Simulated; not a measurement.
# Band edges and screening of MX₃ halide layers

How do lattice constant, gap, band edges against the vacuum and out-of-plane screening change with the elements?

Set-up. Plane waves with PAW datasets (the program's set soft_2), PBE with D3(BJ) or D4 dispersion as listed, spin-polarised where a moment is listed. Cell and atoms are relaxed, then single points with 18 Å of vacuum and a dipole correction give the bands along the symmetry path and the vacuum levels; the slope of the dipole p over the fields up to 0.1 V/Å along the normal (atoms held, so electronic screening alone; stronger fields, where run, are left out of the fit) is quoted as p/(ε₀AE), the thickness of a perfect conductor with the same dipole.

Results:

| layer | upper / lower face | dispersion | moment (μB a cell) | a (Å) | gap (eV) | ionisation energy (eV) | affinity (eV) | work function (eV) | vacuum step (eV) | outer atoms apart (Å) | equivalent conductor (Å) |
| --- | --- | --- | --- | --- | --- | --- | --- | --- | --- | --- | --- |
| AlCl3 | Cl / Cl | D3 | - | 5.95 | 5.53 | 7.91 | 2.38 | - | 0.00 | 2.67 | 3.85 |
| CrCl3 | Cl / Cl | D3 | 6.0 | 5.97 | 1.85 | 6.64 | 4.80 | - | 0.00 | 2.67 | 4.08 |
| RhCl3 | Cl / Cl | D3 | - | 5.99 | 1.73 | 6.56 | 4.83 | - | 0.00 | 2.63 | 4.13 |
| IrCl3 | Cl / Cl | D3 | - | 6.06 | 2.07 | 6.14 | 4.07 | - | 0.00 | 2.60 | 4.05 |
| VBr3 | Br / Br | D3 | 4.0 | 6.35 | none | - | - | 5.55 | 0.00 | 2.93 | 4.73 |
| ScCl3 | Cl / Cl | D3 | - | 6.37 | 3.87 | 8.16 | 4.29 | - | 0.00 | 2.85 | 3.99 |
| InCl3 | Cl / Cl | D3 | - | 6.47 | 3.85 | 8.16 | 4.31 | - | 0.00 | 2.92 | 4.02 |
| ScBr3 | Br / Br | D3 | - | 6.67 | 3.00 | 7.19 | 4.18 | - | 0.00 | 3.07 | 4.58 |
| RhI3 | I / I | D3 | - | 6.78 | 1.28 | 5.52 | 4.24 | - | 0.00 | 3.03 | 5.38 |
| CrI3 | I / I | D3 | 6.0 | 6.84 | 1.28 | 5.67 | 4.39 | - | 0.00 | 3.13 | 5.36 |
| YCl3 | Cl / Cl | D3 | - | 6.86 | 5.02 | 8.35 | 3.34 | - | 0.00 | 2.97 | 3.84 |
| VI3 | I / I | D3 | 4.0 | 6.88 | 0.08 | 5.28 | 5.21 | - | 0.00 | 3.18 | 5.49 |
| BiCl3 | Cl / Cl | D3 | - | 6.98 | 3.42 | 7.77 | 4.35 | - | 0.00 | 3.11 | 4.22 |
| SbBr3 | Br / Br | D3 | - | 7.00 | 2.48 | 6.67 | 4.19 | - | 0.00 | 3.30 | 4.93 |
| ScI3 | I / I | D3 | - | 7.15 | 2.04 | 6.13 | 4.08 | - | 0.00 | 3.35 | 5.37 |
| BiBr3 | Br / Br | D3 | - | 7.16 | 2.98 | 7.17 | 4.19 | - | 0.00 | 3.35 | 4.89 |

**Answer.** The rows are sorted by lattice constant, from 5.95 Å (AlCl3) to 7.16 Å (BiBr3). 15 of the 16 layers have a gap over 0.05 eV, from 0.08 eV (VI3) to 5.53 eV (AlCl3). The equivalent conductor thickness less the distance between the outer atoms runs from +0.9 to +2.4 Å. The gap shows no steady trend with the lattice constant. Ionisation energies run from 5.28 eV (VI3) to 8.35 eV (YCl3). CrCl3, VBr3, CrI3 and VI3 keep a moment.

**Limits.** PBE gaps usually lie under quasiparticle gaps, and spin-orbit coupling and excitons are left out. The layers are built from prototypes, and no phonons were run to test their stability; OH-capped layers and open-shell layers run without spin are not listed. In the rows with elements from Sb on, spin-orbit coupling can change gaps by tenths of an eV and, with Bi, reorder the bands. Spin-polarised layers come from one ferromagnetic start in the smallest cell, without a Hubbard term, so a missing gap can be the functional's fault. The table is a selection: not every member that was run is listed.

Measured cost of this study's runs, whether or not they are used above (8 atoms, cutoff 420 eV), on shared hosts:

| run | level | formula | k-mesh | hardware | runs | wall time |
| --- | --- | --- | --- | --- | --- | --- |
| cell relaxation | PBE-D3(BJ) | AlCl3 | 6×6×1 | 2 threads of AMD EPYC 9R45 (Zen 5) | 1 | 22 s |
| SCF, bands and DOS | PBE-D3(BJ) | AlCl3 | 12×12×1 | 2 threads of AMD EPYC 9R45 (Zen 5) | 1 | 13 s |
| SCF and bands | PBE-D3(BJ) | AlCl3 | 12×12×1 | 2 threads of AMD EPYC 9R45 (Zen 5) | 2 | 13 s each |
| cell relaxation | PBE-D3(BJ), spin-polarised | CrCl3 | 6×6×1 | 4 threads of Intel Xeon Platinum 8375C at 2.90GHz (Ice Lake) | 1 | 75 s |
| SCF, bands and DOS | PBE-D3(BJ), spin-polarised | CrCl3 | 12×12×1 | 4 threads of Intel Xeon Platinum 8375C at 2.90GHz (Ice Lake) | 1 | 53 s |
| SCF and bands | PBE-D3(BJ), spin-polarised | CrCl3 | 12×12×1 | 4 threads of Intel Xeon Platinum 8375C at 2.90GHz (Ice Lake) | 2 | 49 to 51 s each |
| cell relaxation | PBE-D3(BJ) | RhCl3 | 6×6×1 | 2 threads of Intel Xeon Platinum 8488C (Sapphire Rapids) | 1 | 62 s |
| SCF, bands and DOS | PBE-D3(BJ) | RhCl3 | 12×12×1 | 2 threads of Intel Xeon Platinum 8488C (Sapphire Rapids) | 1 | 41 s |
| SCF and bands | PBE-D3(BJ) | RhCl3 | 12×12×1 | 2 threads of Intel Xeon Platinum 8488C (Sapphire Rapids) | 2 | 37 to 38 s each |
| cell relaxation | PBE-D3(BJ) | IrCl3 | 6×6×1 | 2 threads of Intel Xeon Platinum 8559C (Emerald Rapids) | 1 | 44 s |
| SCF, bands and DOS | PBE-D3(BJ) | IrCl3 | 12×12×1 | 2 threads of Intel Xeon Platinum 8559C (Emerald Rapids) | 1 | 30 s |
| SCF and bands | PBE-D3(BJ) | IrCl3 | 12×12×1 | 2 threads of Intel Xeon Platinum 8559C (Emerald Rapids) | 2 | 30 s each |
| cell relaxation | PBE-D3(BJ), spin-polarised | VBr3; CrI3 | 6×6×1 | 4 threads of Arm Neoverse V2 | 2 | 2.2 to 3.3 min each |
| SCF, bands and DOS | PBE-D3(BJ), spin-polarised | VBr3; CrI3 | 12×12×1 | 4 threads of Arm Neoverse V2 | 2 | 69 s to 3.6 min each |
| SCF and bands | PBE-D3(BJ), spin-polarised | VBr3; CrI3 | 12×12×1 | 4 threads of Arm Neoverse V2 | 4 | 67 s to 3.6 min each |
| cell relaxation | PBE-D3(BJ) | ScCl3 | 6×6×1 | 2 threads of Arm Neoverse V2 | 1 | 89 s |
| SCF, bands and DOS | PBE-D3(BJ) | ScCl3 | 12×12×1 | 2 threads of Arm Neoverse V2 | 1 | 47 s |
| SCF and bands | PBE-D3(BJ) | ScCl3 | 12×12×1 | 2 threads of Arm Neoverse V2 | 2 | 48 s each |
| cell relaxation | PBE-D3(BJ) | InCl3 | 6×6×1 | 2 threads of Arm Neoverse N1 | 1 | 2.8 min |
| SCF, bands and DOS | PBE-D3(BJ) | InCl3 | 12×12×1 | 2 threads of Arm Neoverse N1 | 1 | 1.9 min |
| SCF and bands | PBE-D3(BJ) | InCl3 | 12×12×1 | 2 threads of Arm Neoverse N1 | 2 | 1.9 min each |
| cell relaxation | PBE-D3(BJ) | ScBr3 | 6×6×1 | 4 threads of AMD EPYC 7R43 (Zen 3) | 1 | 49 s |
| SCF, bands and DOS | PBE-D3(BJ) | ScBr3 | 6×6×1 | 4 threads of AMD EPYC 7R43 (Zen 3) | 1 | 14 s |
| SCF and bands | PBE-D3(BJ) | ScBr3 | 6×6×1 | 4 threads of AMD EPYC 7R43 (Zen 3) | 2 | 14 s each |
| cell relaxation | PBE-D3(BJ) | RhI3 | 6×6×1 | 4 threads of Arm Neoverse V1 | 1 | 86 s |
| SCF, bands and DOS | PBE-D3(BJ) | RhI3 | 6×6×1 | 4 threads of Arm Neoverse V1 | 1 | 64 s |
| SCF and bands | PBE-D3(BJ) | RhI3 | 6×6×1 | 4 threads of Arm Neoverse V1 | 2 | 64 s each |
| cell relaxation | PBE-D3(BJ) | YCl3; BiCl3 | 6×6×1 | 2 threads of Intel Xeon 6975P-C (Granite Rapids) | 2 | 62 s to 1.9 min each |
| SCF, bands and DOS | PBE-D3(BJ) | YCl3; BiCl3 | 6×6×1 to 12×12×1 | 2 threads of Intel Xeon 6975P-C (Granite Rapids) | 2 | 18 to 36 s each |
| SCF and bands | PBE-D3(BJ) | YCl3; BiCl3 | 6×6×1 to 12×12×1 | 2 threads of Intel Xeon 6975P-C (Granite Rapids) | 4 | 18 to 38 s each |
| cell relaxation | PBE-D3(BJ), spin-polarised | VI3 | 6×6×1 | 4 threads of Intel Xeon Platinum 8488C (Sapphire Rapids) | 1 | 3.4 min |
| SCF, bands and DOS | PBE-D3(BJ), spin-polarised | VI3 | 6×6×1 | 4 threads of Intel Xeon Platinum 8488C (Sapphire Rapids) | 1 | 70 s |
| SCF and bands | PBE-D3(BJ), spin-polarised | VI3 | 6×6×1 | 4 threads of Intel Xeon Platinum 8488C (Sapphire Rapids) | 2 | 73 to 78 s each |
| cell relaxation | PBE-D3(BJ) | SbBr3 | 6×6×1 | 4 threads of Intel Xeon Platinum 8488C (Sapphire Rapids) | 1 | 56 s |
| SCF, bands and DOS | PBE-D3(BJ) | SbBr3 | 12×12×1 | 4 threads of Intel Xeon Platinum 8488C (Sapphire Rapids) | 1 | 28 s |
| SCF and bands | PBE-D3(BJ) | SbBr3 | 12×12×1 | 4 threads of Intel Xeon Platinum 8488C (Sapphire Rapids) | 2 | 29 to 33 s each |
| cell relaxation | PBE-D3(BJ) | ScI3 | 6×6×1 | 4 threads of Intel Xeon Platinum 8375C at 2.90GHz (Ice Lake) | 1 | 96 s |
| SCF, bands and DOS | PBE-D3(BJ) | ScI3 | 6×6×1 | 4 threads of Intel Xeon Platinum 8375C at 2.90GHz (Ice Lake) | 1 | 37 s |
| SCF and bands | PBE-D3(BJ) | ScI3 | 6×6×1 | 4 threads of Intel Xeon Platinum 8375C at 2.90GHz (Ice Lake) | 2 | 36 to 37 s each |
| cell relaxation | PBE-D3(BJ) | BiBr3 | 6×6×1 | 4 threads of Arm Neoverse V2 | 1 | 53 s |
| SCF, bands and DOS | PBE-D3(BJ) | BiBr3 | 12×12×1 | 4 threads of Arm Neoverse V2 | 1 | 37 s |
| SCF and bands | PBE-D3(BJ) | BiBr3 | 12×12×1 | 4 threads of Arm Neoverse V2 | 2 | 37 to 38 s each |
